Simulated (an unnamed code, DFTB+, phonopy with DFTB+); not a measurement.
## BaY (Pm-3m): a ladder of cost for phonons

Wanted: phonons of BaY (Pm-3m) from tight binding beside DFT, with their cost.

Main program and level: unnamed code; DFT LDA, scalar-relativistic, plane waves, PAW (first level).

The structure was built from a prototype and need not be the compound's stable phase.

### 1. The starting structure

The structure is cubic, space group Pm-3m (No. 221). The conventional cell has a = 4.636 Å, b = 4.636 Å, c = 4.636 Å, α = 90.00°, β = 90.00°, γ = 90.00°. Ba has 8 Y at 4.01 Å nearest. Nearest to Y lie 8 Ba at 4.01 Å. Farther neighbours are not listed.

### 2. A probe with smearing

A cheap run with smearing and empty bands tells whether the crystal has a gap, which sets the smearing width and the k meshes later on.

File input.yaml:

```yaml
crystal:
  lattice:
    - [4.63602, 0.0, 0.0]
    - [0.0, 4.63602, 0.0]
    - [0.0, 0.0, 4.63602]
  atoms:
    - { symbol: Ba, position: [0.0, 0.0, 0.0] }
    - { symbol: "Y", position: [0.5, 0.5, 0.5] }
kpoints:
  mp_grid: { grid: [4, 4, 4] }
hamiltonian:
  xc: lda
scf:
  occupations: { method: gaussian, width: 0.1 }
output:
  forces: true
  stress: true
  eigenvalues: true
```

On the command line:

```console
$ dft run input.yaml --threads 2 --pin off --max-ram 5120MiB --backend cpu --events-out ev --progress --plain --runs-dir out
```

Numbers of over 12 decimals in the logs are rounded to 6 here.

Log:

```text
Engine: dft, x86_64-unknown-linux-gnu
Pseudopotentials: kind: paw
Pseudopotential: Ba, paw, valence charge 10, recommended cutoff 420 eV (normal), Ba.paw
Pseudopotential: Y, paw, valence charge 11, recommended cutoff 420 eV (normal), Y.paw
Functional definition: SPW92
  exchange = slater_x
  correlation = pw_c
Crystal: 2 atoms, lattice volume = 99.641 Å³
Basis set: ecut = 420 eV, 1935 PW (Γ)
Bands: 15, of which v1, the nominal top of the filled ones, is band 11 counted from 1 (10 counted from 0)
Symmetry: 48 space group operations
Space group: Pm-3m (ITA 221), of the structure as read, at distance tolerance 4.6e-5 Å
k-points: 10 of 64
Non-local potential: Ba, projectors of the file, l = 0: 3, l = 1: 2, l = 2: 2, l = 3: 2
Non-local potential: Y, projectors of the file, l = 0: 3, l = 1: 2, l = 2: 2, l = 3: 1
PAW form: soft (Blöchl's): semilocal exchange-correlation on the pseudo side does not see the compensation charge
[...]
E_ewald      = -1247.801326
  E_core_change = 0.612101  (= ΣΔE_core)
  E_smearing   = -0.028604  (= −TS)
  E_closure    = -0.000000  (closes the sum)
  Σ components = -9524.156500   (vs F -9524.156500, Δ=0.00e0)
--- Forces (eV/Å), atoms counted from 1 ---
  atom   1  Ba    -0.00000000     0.00000000     0.00000000
  atom   2  Y      0.00000000     0.00000000     0.00000000
  max |Σ_I F_I| component: 8.78e-30 eV/Å
--- Stress (GPa, compression-positive) ---
       -3.762226      -0.000000       0.000000
        0.000000      -3.762226       0.000000
        0.000000       0.000000      -3.762226
  P = ⅓ Tr σ = -3.7622 GPa (-37.622 kbar)
--- Band table (eV; the first three rows and the last of 10) ---
  k-point 0: bands = [... 7 lower, -6.9019, 2.8831, 5.6188, 5.6188, 7.6990, 7.6990, 7.6990, 9.4841]
  k-point 1: bands = [... 7 lower, -6.8958, 3.5075, 5.8413, 5.9475, 7.5940, 7.5940, 7.8825, 8.5834]
  k-point 2: bands = [... 7 lower, -6.8897, 4.8655, 5.1121, 6.5838, 7.5199, 7.5628, 7.5628, 8.1213]
  k-point 9: bands = [... 7 lower, -7.0584, 6.3173, 6.3173, 6.3173, 6.8184, 6.8184, 6.8184, 8.2722]
[key lines of the parts left out:]
SCF converged after 6 iterations
Free energy (F): -9524.156500 eV
Fermi energy:    6.395423 eV
```

Run time: 0.44 s. Hardware: 2 threads of Intel Xeon 6975P-C (Granite Rapids), shared host; peak memory 0.38 GiB.

Numbers from this step:

```yaml
pressure: -3.762 GPa
volume_per_atom: 49.82 Å³
gap_on_the_k_mesh: 0 eV
```

No gap opens on this mesh, so smearing is kept; the start stands at -3.8 GPa.

### 3. Relaxing the cell and atoms

Harmonic phonons need atoms free of forces, and the cell at zero pressure is wanted, so the reference level first brings cell and atoms to rest.

input.yaml, the sections that differ from step 2:

```yaml
kpoints:
  mp_grid: { grid: [8, 8, 8] }
output:
  forces: true
  stress: true
  eigenvalues: true
  write_density: true
  write_potential: true
  elf: true
  volumetric_format: npy
relax:
  adjacent_minimum: "off"
  f_tol: 0.005
  max_steps: 80
  cell: { stress_tol: 0.05 }
# crystal, hamiltonian, scf: as in step 2
```

Log:

```text
[...]
Crystal: 2 atoms, lattice volume = 99.641 Å³
Basis set: ecut = 420 eV, 1935 PW (Γ)
Bands: 15, of which v1, the nominal top of the filled ones, is band 11 counted from 1 (10 counted from 0)
Symmetry: 48 space group operations
[...]
k-points: 35 of 512
[...]
SCF iter   1: F=—  HF=-9524.188921 eV  |F-HF|=—  |Δ(HF+E_count)|=         —  Δρ=4.35e-3  dr2=1.11e-2  ethr=1.77e-3  ⟨swp⟩=6.6  Hψ=3169  notcnv=0
[...]
SCF iter   6: F=-9524.186017 eV  HF=-9524.186017 eV  |F-HF|=2.62e-10  |Δ(HF+E_count)|=   1.98e-8  Δρ=3.11e-6  dr2=1.10e-8  ethr=4.76e-10  ⟨swp⟩=9.3  Hψ=4024  notcnv=0
SCF 1 converged in 6 iterations: F = -9524.186017 eV  dr2 = 1.10e-8
[...]
relax step   1: F+E_penalty+E_count = -9524.18601701 eV  Δ(F+E_penalty+E_count) = +0.000e0 eV  max|allowed force component| = 4.273e-30 eV/Å  Δτ_max = 0.0000 Å  P = -3.934 GPa  Ω = 99.641 Å³  (6 SCF iters, dr2 threshold 1.00e-7 eV, accepted)
[...]
relax step   2: F+E_penalty+E_count = -9524.41557642 eV  Δ(F+E_penalty+E_count) = -2.296e-1 eV  max|allowed force component| = 3.846e-30 eV/Å  Δτ_max = 0.0000 Å  P = -2.732 GPa  Ω = 88.816 Å³  energy of the carried Pulay correction = +1.026e-4 eV  (5 SCF iters, dr2 threshold 2.00e-7 eV, accepted)
[...]
relax step   4: F+E_penalty+E_count = -9524.53527865 eV  Δ(F+E_penalty+E_count) = +1.983e-4 eV  max|allowed force component| = 2.038e-30 eV/Å  Δτ_max = 0.0000 Å  P = +0.048 GPa  Ω = 75.991 Å³  stress off target by 4.77e-2 GPa  SCF on the basis re-selected at this cell (its energy is not comparable with the rows above)  (5 SCF iters)
basis re-selected at this cell: Δ(F+E_penalty+E_count) = +1.983e-4 eV, ΔP = -0.001 GPa vs the last step (what re-selecting the basis moved, of the pressure what is left beyond the Pulay correction that the steps carried, after the strain that the cell walked since its last selection, with what the two solves' SCF thresholds leave and, on support functions, any second-order correction that the steps lacked; it is no measure of the basis error at this ecutwfc). The dense FFT grid was sized anew with the basis: this SCF ran on 30×30×30 points, the steps before it on 32×32×32, so part of this shift can come from that change (see relax.cell in the input reference). [rest of the remark cut]
SCF converged after 5 iterations
Free energy (F): -9524.535279 eV
[...]
Internal energy: -9524.517198 eV  (E = F + TS)
E sigma→0 (E₀):  -9524.526238 eV
Entropy (-TS):   -0.018081 eV (-9.040 meV/atom)
Fermi energy:    8.979321 eV
[...]
--- Stress (GPa, compression-positive) ---
        0.047703       0.000000      -0.000000
        0.000000       0.047703       0.000000
       -0.000000       0.000000       0.047703
  P = ⅓ Tr σ = 0.0477 GPa (0.477 kbar)
--- Band table (eV; the first three rows and the last of 35) ---
  k-point 0: bands = [... 7 lower, -3.8510, 5.3171, 7.7065, 7.7065, 10.6535, 10.6535, 10.6535, 12.8716]
  k-point 1: bands = [... 7 lower, -3.8484, 5.5465, 7.8139, 7.8862, 10.6043, 10.6043, 10.7222, 12.4078]
  k-point 2: bands = [... 7 lower, -3.8421, 6.1696, 8.1298, 8.2844, 10.5287, 10.5287, 10.9098, 11.4703]
  k-point 34: bands = [... 7 lower, -4.2381, 8.8830, 8.8830, 8.8830, 9.8944, 9.8944, 9.8944, 12.1030]
--- Relaxed structure (3 steps of the walk, 3 accepted, 1 SCFs on fresh bases) ---
  F+E_penalty+E_count = -9524.53527865 eV   max|allowed force component| = 2.038e-30 eV/Å   (the final SCF, on the basis selected at the relaxed cell)
  cell:  # Å, volume = 75.9910 Å³
    - [4.235657, 0, 0]
    - [0, 4.235657, 0.0]
    - [0, 0.0, 4.235657]
  atoms:
    - { symbol: Ba, position: [0, 0, 0] }
    - { symbol: Y, position: [0.5, 0.5, 0.5] }
```

The job ended after 3.8 s (2 threads; peak memory 0.46 GiB; 7.2 s of CPU time).

Step by step:

| step | energy less that of the first step (eV) | largest force component (eV/Å) | pressure (GPa) | volume (Å³) |
| --- | --- | --- | --- | --- |
| 1 | 0.0000 | 0.0000 | -3.93 | 99.64 |
| 2 | -0.2296 | 0.0000 | -2.73 | 88.82 |
| 3 | -0.3495 | 0.0000 | 0.05 | 75.99 |
| 4* | -0.3493 | 0.0000 | 0.05 | 75.99 |

Relaxation steps marked * repeat the geometry before them on a plane-wave basis chosen anew for their cell, so energy and pressure can jump there.

Forces are held to the 48 operations that the run works with; a distortion that breaks them can't arise in this run.

| conventional cell, symmetrised | before | after | change |
| --- | --- | --- | --- |
| a (Å) | 4.636 | 4.236 | -8.6 % |
| b (Å) | 4.636 | 4.236 | -8.6 % |
| c (Å) | 4.636 | 4.236 | -8.6 % |
| volume (Å³/atom) | 49.82 | 38.00 | -23.7 % |

Final coordinates:

```
Ba Y
1.0
     4.23566    0.00000    0.00000
     0.00000    4.23566    0.00000
     0.00000    0.00000    4.23566
Ba Y
1 1
Direct
  0.00000 0.00000 0.00000
  0.50000 0.50000 0.50000
```

Numbers from this step:

| Quantity | Value |
| --- | --- |
| pressure | 0.04770 GPa |
| volume per atom | 38.00 Å³ |

### 4. Relaxation

The relaxed cell has no gap, so the search is taken up again with smearing on a denser mesh.

input.yaml, the sections that differ from step 3:

```yaml
crystal:
  lattice:
    - [4.2356571099, 0.0, 0.0]
    - [0.0, 4.2356571099, 0.0]
    - [0.0, 0.0, 4.2356571099]
  atoms:
    - { symbol: Ba, position: [0.0, 0.0, 0.0] }
    - { symbol: "Y", position: [0.5, 0.5, 0.5] }
kpoints:
  mp_grid: { grid: [10, 10, 10] }
# hamiltonian, scf, output, relax: as in step 3
```

Log:

```text
[...]
Crystal: 2 atoms, lattice volume = 75.991 Å³
Basis set: ecut = 420 eV, 1503 PW (Γ)
Bands: 15, of which v1, the nominal top of the filled ones, is band 11 counted from 1 (10 counted from 0)
Symmetry: 48 space group operations
[...]
k-points: 56 of 1000
[...]
SCF iter   1: F=—  HF=-9524.539675 eV  |F-HF|=—  |Δ(HF+E_count)|=         —  Δρ=4.17e-3  dr2=5.33e-3  ethr=1.77e-3  ⟨swp⟩=6.1  Hψ=4953  notcnv=0
[...]
SCF iter   6: F=-9524.537649 eV  HF=-9524.537649 eV  |F-HF|=4.13e-10  |Δ(HF+E_count)|=   6.38e-9  Δρ=2.66e-6  dr2=3.71e-9  ethr=4.76e-10  ⟨swp⟩=9.8  Hψ=6600  notcnv=0
SCF 1 converged in 6 iterations: F = -9524.537649 eV  dr2 = 3.71e-9
[...]
relax step   1: F+E_penalty+E_count = -9524.53764865 eV  Δ(F+E_penalty+E_count) = +0.000e0 eV  max|allowed force component| = 4.667e-30 eV/Å  Δτ_max = 0.0000 Å  P = -0.059 GPa  Ω = 75.991 Å³  (6 SCF iters, dr2 threshold 1.00e-7 eV, accepted)
[...]
relax step   2: F+E_penalty+E_count = -9524.53768105 eV  Δ(F+E_penalty+E_count) = -3.240e-5 eV  max|allowed force component| = 9.203e-31 eV/Å  Δτ_max = 0.0000 Å  P = -0.025 GPa  Ω = 75.873 Å³  energy of the carried Pulay correction = +1.459e-6 eV  (3 SCF iters, dr2 threshold 8.80e-9 eV, accepted)
[...]
relax step   3: F+E_penalty+E_count = -9524.53767967 eV  Δ(F+E_penalty+E_count) = +1.379e-6 eV  max|allowed force component| = 4.076e-30 eV/Å  Δτ_max = 0.0000 Å  P = -0.025 GPa  Ω = 75.873 Å³  stress off target by 2.46e-2 GPa  SCF on the basis re-selected at this cell (its energy is not comparable with the rows above)  (5 SCF iters)
[...]
SCF converged after 5 iterations
Free energy (F): -9524.537680 eV
[...]
Internal energy: -9524.517229 eV  (E = F + TS)
E sigma→0 (E₀):  -9524.527454 eV
Entropy (-TS):   -0.020451 eV (-10.225 meV/atom)
Fermi energy:    8.995531 eV
[...]
--- Stress (GPa, compression-positive) ---
       -0.024593       0.000000      -0.000000
        0.000000      -0.024593      -0.000000
       -0.000000      -0.000000      -0.024593
  P = ⅓ Tr σ = -0.0246 GPa (-0.246 kbar)
--- Band table (eV; the first three rows and the last of 56) ---
  k-point 0: bands = [... 7 lower, -3.8342, 5.3342, 7.7195, 7.7195, 10.6703, 10.6703, 10.6703, 12.8916]
  k-point 1: bands = [... 7 lower, -3.8325, 5.4827, 7.7884, 7.8374, 10.6372, 10.6372, 10.7147, 12.5793]
  k-point 2: bands = [... 7 lower, -3.8280, 5.8998, 7.9927, 8.1359, 10.5706, 10.5706, 10.8405, 11.8829]
  k-point 55: bands = [... 7 lower, -4.2230, 8.9000, 8.9000, 8.9000, 9.9133, 9.9133, 9.9133, 12.1271]
--- Relaxed structure (2 steps of the walk, 2 accepted, 1 SCFs on fresh bases) ---
[...]
cell:  # Å, volume = 75.8730 Å³
    - [4.233462, 0, 0]
    - [0, 4.233462, 0]
    - [0, 0, 4.233462]
  atoms:
    - { symbol: Ba, position: [0, 0, 0] }
    - { symbol: Y, position: [0.5, 0.5, 0.5] }
```

It took 4 s on 2 threads; peak memory 0.45 GiB.

Little changed from the start: no atom moved by 0.005 Å and no cell edge by 0.1 %.

Worked out from the results:

```
pressure        : -0.02459 GPa
volume per atom : 37.94 Å³
```

### 5. Tight relaxation

Linear response wants forces and stress near zero, so the relaxation is tightened. Mesh or smearing change with it, which can move the cell a little.

File input.yaml:

```yaml
crystal:
  lattice:
    - [4.2334624409, 0.0, 0.0]
    - [0.0, 4.2334624409, 0.0]
    - [0.0, 0.0, 4.2334624409]
  atoms:
    - { symbol: Ba, position: [0.0, 0.0, 0.0] }
    - { symbol: "Y", position: [0.5, 0.5, 0.5] }
kpoints:
  mp_grid: { grid: [12, 12, 12] }
hamiltonian:
  xc: lda
scf:
  occupations: { method: methfessel_paxton, width: 0.15 }
output:
  forces: true
  stress: true
  eigenvalues: true
relax:
  adjacent_minimum: "off"
  f_tol: 0.001
  max_steps: 60
  cell: { stress_tol: 0.01 }
```

Log:

```text
[...]
Crystal: 2 atoms, lattice volume = 75.873 Å³
Basis set: ecut = 420 eV, 1503 PW (Γ)
Bands: 15, of which v1, the nominal top of the filled ones, is band 11 counted from 1 (10 counted from 0)
Symmetry: 48 space group operations
[...]
k-points: 84 of 1728
[...]
SCF iter   1: F=—  HF=-9524.530409 eV  |F-HF|=—  |Δ(HF+E_count)|=         —  Δρ=4.19e-3  dr2=5.33e-3  ethr=1.77e-3  ⟨swp⟩=5.8  Hψ=7148  notcnv=0
[...]
SCF iter   6: F=-9524.528304 eV  HF=-9524.528304 eV  |F-HF|=5.69e-10  |Δ(HF+E_count)|=   2.33e-9  S|Δr|=    0.00e0  Δρ=2.58e-6  dr2=3.45e-9  ethr=4.76e-10  ⟨swp⟩=6.1  Hψ=6434  notcnv=0
SCF 1 converged in 6 iterations: F = -9524.528304 eV  dr2 = 3.45e-9
[...]
relax step   1: F+E_penalty+E_count = -9524.52830429 eV  Δ(F+E_penalty+E_count) = +0.000e0 eV  max|allowed force component| = 1.735e-29 eV/Å  Δτ_max = 0.0000 Å  P = +0.035 GPa  Ω = 75.873 Å³  (6 SCF iters, dr2 threshold 1.00e-7 eV, accepted)
[...]
relax step   2: F+E_penalty+E_count = -9524.52831427 eV  Δ(F+E_penalty+E_count) = -9.975e-6 eV  max|allowed force component| = 3.024e-30 eV/Å  Δτ_max = 0.0000 Å  P = +0.014 GPa  Ω = 75.943 Å³  energy of the carried Pulay correction = -8.690e-7 eV  (3 SCF iters, dr2 threshold 3.11e-9 eV, accepted)
[...]
relax step   4: F+E_penalty+E_count = -9524.52831700 eV  Δ(F+E_penalty+E_count) = -1.200e-6 eV  max|allowed force component| = 2.432e-30 eV/Å  Δτ_max = 0.0000 Å  P = -0.000 GPa  Ω = 75.991 Å³  stress off target by 2.62e-5 GPa  SCF on the basis re-selected at this cell (its energy is not comparable with the rows above)  (6 SCF iters)
basis re-selected at this cell: Δ(F+E_penalty+E_count) = -1.200e-6 eV, ΔP = +0.000 GPa vs the last step (what re-selecting the basis moved, of the pressure what is left beyond the Pulay correction that the steps carried, after the strain that the cell walked since its last selection, with what the two solves' SCF thresholds leave and, on support functions, any second-order correction that the steps lacked; it is no m [...]
SCF converged after 6 iterations
Stability not checked: this state was not tested for a lower state beside it, because cold or Methfessel-Paxton smearing, or corrected tetrahedra, fill the levels in a way that the test cannot read (fill_not_monotonic; see scf.lower_state_search)
Free energy (F): -9524.528317 eV
[...]
Internal energy: -9524.524393 eV  (E = F + TS)
E sigma→0 (E₀):  -9524.527336 eV
Entropy (-TS):   -0.003924 eV (-1.962 meV/atom)
Fermi energy:    8.972136 eV
[...]
--- Stress (GPa, compression-positive) ---
       -0.000026      -0.000000       0.000000
       -0.000000      -0.000026       0.000000
        0.000000       0.000000      -0.000026
  P = ⅓ Tr σ = -0.0000 GPa (-0.000 kbar)
--- Band table (eV; the first three rows and the last of 84) ---
  k-point 0: bands = [... 7 lower, -3.8549, 5.3176, 7.7065, 7.7065, 10.6527, 10.6527, 10.6527, 12.8703]
  k-point 1: bands = [... 7 lower, -3.8537, 5.4210, 7.7543, 7.7890, 10.6291, 10.6291, 10.6836, 12.6477]
  k-point 2: bands = [... 7 lower, -3.8505, 5.7172, 7.8967, 8.0106, 10.5749, 10.5749, 10.7729, 12.1166]
  k-point 83: bands = [... 7 lower, -4.2418, 8.8828, 8.8828, 8.8828, 9.8940, 9.8940, 9.8940, 12.1032]
--- Relaxed structure (3 steps of the walk, 3 accepted, 1 SCFs on fresh bases) ---
[...]
cell:  # Å, volume = 75.9911 Å³
    - [4.235658, 0, 0]
    - [0, 4.235658, 0.0]
    - [0.0, 0.0, 4.235658]
  atoms:
    - { symbol: Ba, position: [0, 0, 0] }
    - { symbol: Y, position: [0.5, 0.5, 0.5] }
```

Run time: 6.2 s. Hardware: 2 threads; peak memory 0.47 GiB; 12 s of CPU time.

Little changed from the start: no atom moved by 0.005 Å and no cell edge by 0.1 %.

Worked out from the results:

```yaml
pressure: -2.62e-5 GPa
volume_per_atom: 38.00 Å³
```

The pressure is down to 2.6e-5 GPa, small enough for phonons.

[end of part 1 of 3]

[Host names and launcher messages were left out of these logs when they were recorded.]

[Logs are printed without paths, hosts, clocks, repeated set-up lines and the standing remarks that a program may print on its own settings, such as how far it seeks lower states.]

[Hosts, paths, dates, database ids (printed as entryN), source tags and the programs' standing remarks are cut or masked in the printed files.]
